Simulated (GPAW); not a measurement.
### STM contrast on a 7-layer slab of Cu(111)

The cell holds 7 atoms: 7 Cu. Cell: a = 2.553 Å, b = 2.553 Å, c = 30.505 Å, α = 90.0°, β = 90.0°, γ = 60.0°. Vacuum lies along c.

- method: GPAW, PAW setups; slab in vacuum (and 1 further level or step)
- program: GPAW 26.7.0
- settings of one run: mode pw, cutoff 400 eV, PBE, k mesh (14, 14), fermi-dirac smearing, smearing width 0.1 eV, nbands 160, dipole on, probe 6.8 Å, height 3.5 Å, STM (-1.5, 2) V
- cost: 2 runs, 22 min in all on 1 thread of Intel Xeon Platinum 8488C (Sapphire Rapids), shared host (the runs of this entry)
- notes: The images are of Tersoff-Hamann type: an s-wave tip, no tip-sample forces, heights closer than in a microscope. The in-plane lattice was kept as typed, which isn’t the functional’s own and leaves some strain; spin-orbit coupling and temperature are left out.
- work function, upper and lower face: 4.820 and 4.809 eV
- dipole along the normal: 7.6e-4 e Å, near the numerical noise
- corrugation at -1.5 V: 0.0235 Å as printed, 0.015 Å or less without short-wave noise
- corrugation at 2 V: 0.0168 Å as printed, 0.0083 Å or less without short-wave noise

At -1.5 V and 2 V GPAW's map carries short-wave noise, which can't be real at this height: without waves under 1.5 Å it spans 0.015 Å against 0.024 Å printed and 0.0083 Å against 0.017 Å printed. The reading below uses the filtered value, which may still be too high. In GPAW's constant-current maps the tip height varies by under 0.05 Å at every bias shown (0.015 Å at most), which is near the numerical ripple of the maps: an s-wave tip would see an almost flat surface. Negative sample bias images filled states, positive bias empty ones.

[Hosts, paths, dates, database ids (printed as entryN), source tags and the programs' standing remarks are cut or masked in the printed files.]
